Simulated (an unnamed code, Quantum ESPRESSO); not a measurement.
# Charging Ta(100), 5 layers, part 2 of 7

Aim: potential against charge for Ta(100), 5 layers facing a metal electrode, and the capacitance that follows.

Quantum ESPRESSO 7.5; plane-wave DFT, PBE, GBRV ultrasoft pseudopotentials; geometry by the unnamed code with PAW datasets.

So far. Step 2 (Relaxation with the unnamed code): The relaxation lowers the energy by 31 meV an atom. Held were the atoms numbered 1, 2 and 3; the forces quoted are those on the free ones.

### Step 3. Ground state: charge -0.0329 e

ESM with bc3 puts vacuum below and a metal electrode at the cell's upper end, z = c/2, which holds the counter charge and sets the zero of potential. tot_charge counts missing electrons, so a negative value adds electrons. The energies and forces that the log prints for charged cells are not used here.

Level of this step: plane-wave DFT, PBE, GBRV ultrasoft pseudopotentials (Quantum ESPRESSO 7.5).

Contents of q0.in:

```
&control
  prefix = 'q0'
  outdir = './out'
  pseudo_dir = './pseudo'
  calculation = 'scf'
  tprnfor = .true.
/
&system
  ibrav = 0
  nat = 5
  ntyp = 1
  ecutwfc = 40
  ecutrho = 200
  occupations = 'smearing'
  smearing = 'mv'
  degauss = 0.02
  assume_isolated = 'esm'
  esm_bc = 'bc3'
  tot_charge = -0.0329
/
&electrons
  conv_thr = 1e-08
  mixing_beta = 0.4
  electron_maxstep = 120
  mixing_mode = 'local-TF'
/
ATOMIC_SPECIES
  Ta  180.9479  ta_pbe_v1.uspp.F.UPF
CELL_PARAMETERS angstrom
  3.31000000000000 0.00000000000000 0.00000000000000
  0.00000000000000 3.31000000000000 0.00000000000000
  0.00000000000000 0.00000000000000 21.62000000000000
ATOMIC_POSITIONS crystal
  Ta  0.000000000000 0.000000000000 -0.033382034364
  Ta  0.500000000000 0.500000000000 0.043167456836
  Ta  0.000000000000 0.000000000000 0.119716948036
  Ta  0.500000000000 0.500000000000 0.198022478801
  Ta  -0.000000000000 0.000000000000 0.264649379415
K_POINTS automatic
  8 8 1 0 0 0
```

On the command line:

```bash
$ OMP_NUM_THREADS=1 mpirun -n 4 pw.x -nk 4 -in q0.in > q0.out
```

The log of the run:

```text
Program PWSCF v.7.5 starts
[citation notice left out]

     Parallel version (MPI & OpenMP), running on       4 processor cores
     Number of MPI processes:                 4
     Threads/MPI process:                     1

     MPI processes distributed on     1 nodes
[...]
Current dimensions of program PWSCF are:
     Max number of different atomic species (ntypx) = 10
     Max number of k-points (npk) =  40000
     Max angular momentum in pseudopotentials (lmaxx) =  4
     Message from routine setup:
     using ibrav=0 with symmetry is DISCOURAGED, use correct ibrav instead

     K-points division:     npool     =       4
     Subspace diagonalization in iterative solution of the eigenvalue problem:
     a serial algorithm will be used

     G-vector sticks info
     --------------------
     sticks:   dense  smooth     PW     G-vecs:    dense   smooth      PW
     Sum         621     497    149                76163    54749    9303

     Using Slab Decomposition

     bravais-lattice index     =            0
     lattice parameter (alat)  =       6.2550  a.u.
     unit-cell volume          =    1598.4839 (a.u.)^3
     number of atoms/cell      =            5
     number of atomic types    =            1
     number of electrons       =        65.03
     number of Kohn-Sham states=           39
     kinetic-energy cutoff     =      40.0000  Ry
     charge density cutoff     =     200.0000  Ry
     scf convergence threshold =      1.0E-08
     mixing beta               =       0.4000
     number of iterations used =            8  local-TF  mixing
     Exchange-correlation= SLA  PW   PBE  PBE
                           (   1   4   3   4   0   0   0)

     Effective Screening Medium Method
     =================================
     Boundary Conditions: Vacuum-Slab-Metal
     total charge in unit cell        =  -0.0329
     grid points for fit at edges     =        4

     celldm(1)=   6.254993  celldm(2)=   0.000000  celldm(3)=   0.000000
     celldm(4)=   0.000000  celldm(5)=   0.000000  celldm(6)=   0.000000

     crystal axes: (cart. coord. in units of alat)
               a(1) = (   1.000000   0.000000   0.000000 )
               a(2) = (   0.000000   1.000000   0.000000 )
               a(3) = (   0.000000   0.000000   6.531722 )

     reciprocal axes: (cart. coord. in units 2 pi/alat)
               b(1) = (  1.000000  0.000000  0.000000 )
               b(2) = (  0.000000  1.000000  0.000000 )
               b(3) = (  0.000000  0.000000  0.153099 )

     PseudoPot. # 1 for Ta read from file:
     ./pseudo/ta_pbe_v1.uspp.F.UPF
     Pseudo is Ultrasoft + core correction, Zval = 13.0
     Generated by new atomic code, or converted to UPF format
     Using radial grid of  921 points,  7 beta functions with:
                l(1) =   0
                l(2) =   0
                l(3) =   1
                l(4) =   1
                l(5) =   2
                l(6) =   2
                l(7) =   3
     Q(r) pseudized with  6 coefficients,  rinner =    1.300   1.300   1.300
                                                       1.300   1.300   1.300
                                                       1.300

     atomic species   valence    mass     pseudopotential
     Ta               13.00   180.94790     Ta( 1.00)

      8 Sym. Ops. (no inversion) found

   Cartesian axes

     site n.     atom                  positions (alat units)
         1        Ta     tau(   1) = (   0.0000000   0.0000000  -0.2180422  )
         2        Ta     tau(   2) = (   0.5000000   0.5000000   0.2819578  )
         3        Ta     tau(   3) = (   0.0000000   0.0000000   0.7819578  )
         4        Ta     tau(   4) = (   0.5000000   0.5000000   1.2934278  )
         5        Ta     tau(   5) = (   0.0000000   0.0000000   1.7286162  )

     number of k points=    15  Marzari-Vanderbilt smearing, width (Ry)=  0.0200
                       cart. coord. in units 2pi/alat
        k(    1) = (   0.0000000   0.0000000   0.0000000), wk =   0.0312500
        k(    2) = (   0.0000000   0.1250000   0.0000000), wk =   0.1250000
        k(    3) = (   0.0000000   0.2500000   0.0000000), wk =   0.1250000
        k(    4) = (   0.0000000   0.3750000   0.0000000), wk =   0.1250000
        k(    5) = (   0.0000000  -0.5000000   0.0000000), wk =   0.0625000
        k(    6) = (   0.1250000   0.1250000   0.0000000), wk =   0.1250000
        k(    7) = (   0.1250000   0.2500000   0.0000000), wk =   0.2500000
        k(    8) = (   0.1250000   0.3750000   0.0000000), wk =   0.2500000
        k(    9) = (   0.1250000  -0.5000000   0.0000000), wk =   0.1250000
        k(   10) = (   0.2500000   0.2500000   0.0000000), wk =   0.1250000
[...]
k(   15) = (  -0.5000000  -0.5000000   0.0000000), wk =   0.0312500

     Dense  grid:    76163 G-vectors     FFT dimensions: (  30,  30, 192)

     Smooth grid:    54749 G-vectors     FFT dimensions: (  25,  25, 180)

     Initial potential from superposition of free atoms

     starting charge      64.9944, renormalised to      65.0329

     negative rho (up, down):  4.717E-01 0.000E+00
     Starting wfcs are   65 randomized atomic wfcs

     Self-consistent Calculation

     iteration #  1     ecut=    40.00 Ry     beta= 0.40
     Davidson diagonalization with overlap
     ethr =  1.00E-02,  avg # of iterations =  1.2

     negative rho (up, down):  4.765E-01 0.000E+00

     total energy              =    -709.15228963 Ry
     estimated scf accuracy    <       6.56858239 Ry

     iteration #  2     ecut=    40.00 Ry     beta= 0.40
[...]
negative rho (up, down):  4.901E-01 0.000E+00

[...]
total energy              =    -708.75298429 Ry
     estimated scf accuracy    <       3.70488449 Ry

     iteration #  3     ecut=    40.00 Ry     beta= 0.40
[...]
negative rho (up, down):  4.861E-01 0.000E+00

[...]
total energy              =    -708.96975478 Ry
     estimated scf accuracy    <       0.45281561 Ry

     iteration #  4     ecut=    40.00 Ry     beta= 0.40
[...]
negative rho (up, down):  4.850E-01 0.000E+00

[...]
total energy              =    -709.14044707 Ry
     estimated scf accuracy    <       0.79865328 Ry

[...]
iteration #  9     ecut=    40.00 Ry     beta= 0.40
[...]
negative rho (up, down):  4.866E-01 0.000E+00

[...]
total energy              =    -709.18657870 Ry
     estimated scf accuracy    <       0.82427793 Ry

     iteration # 10     ecut=    40.00 Ry     beta= 0.40
[...]
negative rho (up, down):  4.848E-01 0.000E+00

[...]
total energy              =    -709.04518319 Ry
     estimated scf accuracy    <       0.77671862 Ry

     iteration # 11     ecut=    40.00 Ry     beta= 0.40
[...]
c_bands:  1 eigenvalues not converged
[...]
negative rho (up, down):  4.865E-01 0.000E+00

[...]
total energy              =    -709.19059374 Ry
     estimated scf accuracy    <       1.59197401 Ry

     iteration # 12     ecut=    40.00 Ry     beta= 0.40
[...]
negative rho (up, down):  4.933E-01 0.000E+00

[...]
total energy              =    -709.05668582 Ry
     estimated scf accuracy    <       1.58834283 Ry

     iteration # 13     ecut=    40.00 Ry     beta= 0.40
[...]
negative rho (up, down):  4.927E-01 0.000E+00

[...]
total energy              =    -709.15212765 Ry
     estimated scf accuracy    <       0.14995411 Ry

     iteration # 14     ecut=    40.00 Ry     beta= 0.40
[...]
negative rho (up, down):  4.928E-01 0.000E+00

[...]
total energy              =    -709.15590393 Ry
     estimated scf accuracy    <       0.18013908 Ry

[...]
iteration # 36     ecut=    40.00 Ry     beta= 0.40
[...]
negative rho (up, down):  4.901E-01 0.000E+00

[...]
total energy              =    -709.14765676 Ry
     estimated scf accuracy    <       0.00000336 Ry

     iteration # 37     ecut=    40.00 Ry     beta= 0.40
[...]
negative rho (up, down):  4.901E-01 0.000E+00

[...]
total energy              =    -709.14751977 Ry
     estimated scf accuracy    <       0.00000023 Ry

     iteration # 38     ecut=    40.00 Ry     beta= 0.40
[...]
negative rho (up, down):  4.901E-01 0.000E+00

[...]
total energy              =    -709.14751570 Ry
     estimated scf accuracy    <       0.00000025 Ry

     iteration # 39     ecut=    40.00 Ry     beta= 0.40
[...]
negative rho (up, down):  4.901E-01 0.000E+00

[...]
total energy              =    -709.14749822 Ry
     estimated scf accuracy    <       0.00000022 Ry

     iteration # 40     ecut=    40.00 Ry     beta= 0.40
[...]
negative rho (up, down):  4.901E-01 0.000E+00

[...]
total energy              =    -709.14744553 Ry
     estimated scf accuracy    <       0.00000003 Ry

     iteration # 41     ecut=    40.00 Ry     beta= 0.40
[...]
c_bands:  1 eigenvalues not converged
[...]
negative rho (up, down):  4.901E-01 0.000E+00

[...]
total energy              =    -709.14744368 Ry
     estimated scf accuracy    <       0.00000014 Ry

     iteration # 42     ecut=    40.00 Ry     beta= 0.40
[...]
negative rho (up, down):  4.901E-01 0.000E+00

[...]
total energy              =    -709.14743620 Ry
     estimated scf accuracy    <       0.00000002 Ry

     iteration # 43     ecut=    40.00 Ry     beta= 0.40
[...]
negative rho (up, down):  4.901E-01 0.000E+00

[...]
End of self-consistent calculation

          k = 0.0000 0.0000 0.0000 (  6787 PWs)   bands (ev):

   -70.5864 -70.2747 -69.6683 -69.5702 -69.3627 -37.1109 -36.9392 -36.9392
   -36.8910 -36.7348 -36.7348 -36.3770 -36.2225 -36.2225 -36.0618 -35.8663
   -35.8663 -35.7296 -35.6161 -35.6161  -9.8371  -8.3822  -6.4500  -6.1019
    -5.8466  -5.2812  -5.2793  -3.5334  -2.5195  -2.3363  -1.8424  -1.8422
    -1.7452  -1.6274  -1.6273  -1.2032  -1.1903  -1.1902  -1.0131

          k = 0.0000 0.1250 0.0000 (  6821 PWs)   bands (ev):

   -70.5850 -70.2726 -69.6633 -69.5724 -69.3638 -37.1150 -36.9752 -36.9310
   -36.9091 -36.7720 -36.7169 -36.3630 -36.2977 -36.2072 -36.0014 -35.9108
   -35.8755 -35.6975 -35.6391 -35.6376  -9.5123  -8.1246  -6.3289  -5.9006
    -5.6314  -5.3504  -4.9342  -3.5563  -2.7009  -2.4178  -2.3957  -2.2279
    -2.0256  -1.6695  -1.5475  -1.5383  -1.2312  -0.3662  -0.3145

          k = 0.0000 0.2500 0.0000 (  6851 PWs)   bands (ev):

   -70.5818 -70.2676 -69.6495 -69.5793 -69.3665 -37.1283 -37.0565 -36.9558
   -36.9111 -36.8510 -36.6721 -36.3936 -36.3639 -36.1621 -35.9669 -35.9365
   -35.9011 -35.7013 -35.6905 -35.6449  -8.6141  -7.4821  -6.2143  -5.6391
    -5.4485  -5.0043  -4.0226  -3.2618  -3.1607  -3.0049  -2.9168  -2.5540
    -2.2590  -1.9123  -1.8840  -1.1050  -0.8188  -0.5503  -0.1735

          k = 0.0000 0.3750 0.0000 (  6848 PWs)   bands (ev):

   -70.5786 -70.2626 -69.6304 -69.5914 -69.3693 -37.1473 -37.1314 -36.9997
   -36.9289 -36.8907 -36.6240 -36.4576 -36.3920 -36.0898 -35.9868 -35.9410
   -35.9197 -35.7787 -35.6879 -35.6401  -7.3901  -6.8663  -6.2789  -5.7607
    -5.3622  -4.3529  -3.6487  -3.4467  -3.1563  -3.0560  -2.9239  -2.6673
    -2.3956  -2.0747  -1.6243  -1.0259  -0.6422  -0.5941  -0.3444

          k = 0.0000-0.5000 0.0000 (  6888 PWs)   bands (ev):

   -70.5772 -70.2605 -69.6144 -69.6045 -69.3704 -37.1622 -37.1564 -37.0134
   -36.9648 -36.8824 -36.6032 -36.4824 -36.4059 -36.0071 -36.0047 -36.0045
   -35.9016 -35.8178 -35.6885 -35.6379  -6.6870  -6.5686  -6.2487  -5.7411
    -5.7129  -3.8305  -3.8037  -3.6577  -3.3511  -2.9683  -2.8110  -2.7676
    -2.6194  -1.8071  -1.4129  -1.2748  -0.3520  -0.2159  -0.1649

          k = 0.1250 0.1250 0.0000 (  6859 PWs)   bands (ev):

   -70.5837 -70.2707 -69.6586 -69.5743 -69.3646 -37.1163 -36.9703 -36.9659
   -36.9159 -36.7746 -36.7464 -36.3591 -36.2831 -36.2606 -35.9762 -35.9192
   -35.8838 -35.7094 -35.6670 -35.6229  -9.1988  -7.8543  -6.1469  -5.6439
    -5.4624  -5.0485  -4.9681  -3.6549  -3.0781  -2.6975  -2.5696  -2.3002
    -2.0918  -1.8291  -1.7088  -1.5369  -1.3670  -0.5718  -0.3156

[...]
the Fermi energy is    -2.2908 ev

!    total energy              =    -709.14739599 Ry
     estimated scf accuracy    <          8.3E-09 Ry
     smearing contrib. (-TS)   =      -0.00066169 Ry
     internal energy E=F+TS    =    -709.14673430 Ry

     The total energy is F=E-TS. E is the sum of the following terms:
     one-electron contribution =  -35491.06363827 Ry
     hartree contribution      =   17727.05449882 Ry
     xc contribution           =    -210.89252703 Ry
     ewald contribution        =   17265.75493217 Ry

     convergence has been achieved in  43 iterations

     negative rho (up, down):  4.901E-01 0.000E+00

     Forces acting on atoms (cartesian axes, Ry/au):

     atom    1 type  1   force =     0.00000000    0.00000000    0.05516074
     atom    2 type  1   force =     0.00000000    0.00000000   -0.05975008
     atom    3 type  1   force =     0.00000000    0.00000000    0.00368918
     atom    4 type  1   force =     0.00000000    0.00000000    0.00014292
     atom    5 type  1   force =     0.00000000    0.00000000   -0.00048451

     Total force =     0.081404     Total SCF correction =     0.000327

[...]
=------------------------------------------------------------------------------=
   JOB DONE.
=------------------------------------------------------------------------------=
[...]
```

Read from the output:

- Fermi energy: -2.291 eV
- slope of the potential below: -0.005555 eV/Å
- vacuum line at the lower end of the cell, over the Fermi level: 4.017 eV
- slope of the potential above: -0.5289 eV/Å
- vacuum line at the upper end of the cell, over the Fermi level: 2.294 eV

The potential energy, planar mean oscillates, so the rows of the table below give means over windows of 1.69 Å about each position, cut where the curve ends. Its maxima inside the range that stand out by 2 % of the span (Å: eV): 0.9: -4.87, 2.6: -4.93, 4.2: -4.95, 8.2: 3.38. Its minima: 0.0: -6.15, 1.8: -6.18, 3.4: -5.81, 5.1: -7.99.

Electrostatic potential energy of an electron; zero at the Fermi level. Potential energy, planar mean against z; means over each step:

```
z (Å)  potential energy, planar mean (eV)
-9.96                                4.01
-8.28                                4.01
-6.59                                4.00
-4.90                                3.98
-3.21                                3.61
-1.52                               -2.12
 0.17                               -5.57
 1.86                               -5.52
 3.55                               -5.36
 5.24                               -6.43
 6.93                             -0.0113
 8.62                                3.26
10.31                                2.68
```

The run needed 43 iterations to bring the estimated error under 1e-08 Ry.

Inside the slab this potential holds the local part of the pseudopotentials, which can be repulsive at the nuclei; only its value in the vacuum has a meaning of its own.

Gauss's law asks for a slope of 180.95 q/A = -0.543 eV/Å in the gap; the run gives -0.529.

(Continued in part 3 of 7.)

[Logs are printed without paths, hosts, clocks, repeated set-up lines and the standing remarks that a program may print on its own settings, such as how far it seeks lower states.]

[Hosts, paths, dates, database ids (printed as entryN), source tags and the programs' standing remarks are cut or masked in the printed files.]

[Maps of the electrostatic potential energy from the unnamed code leave out the sawtooth potential of an applied field or a dipole correction, so their vacuum need not be flat; planar profiles and work functions include it.]
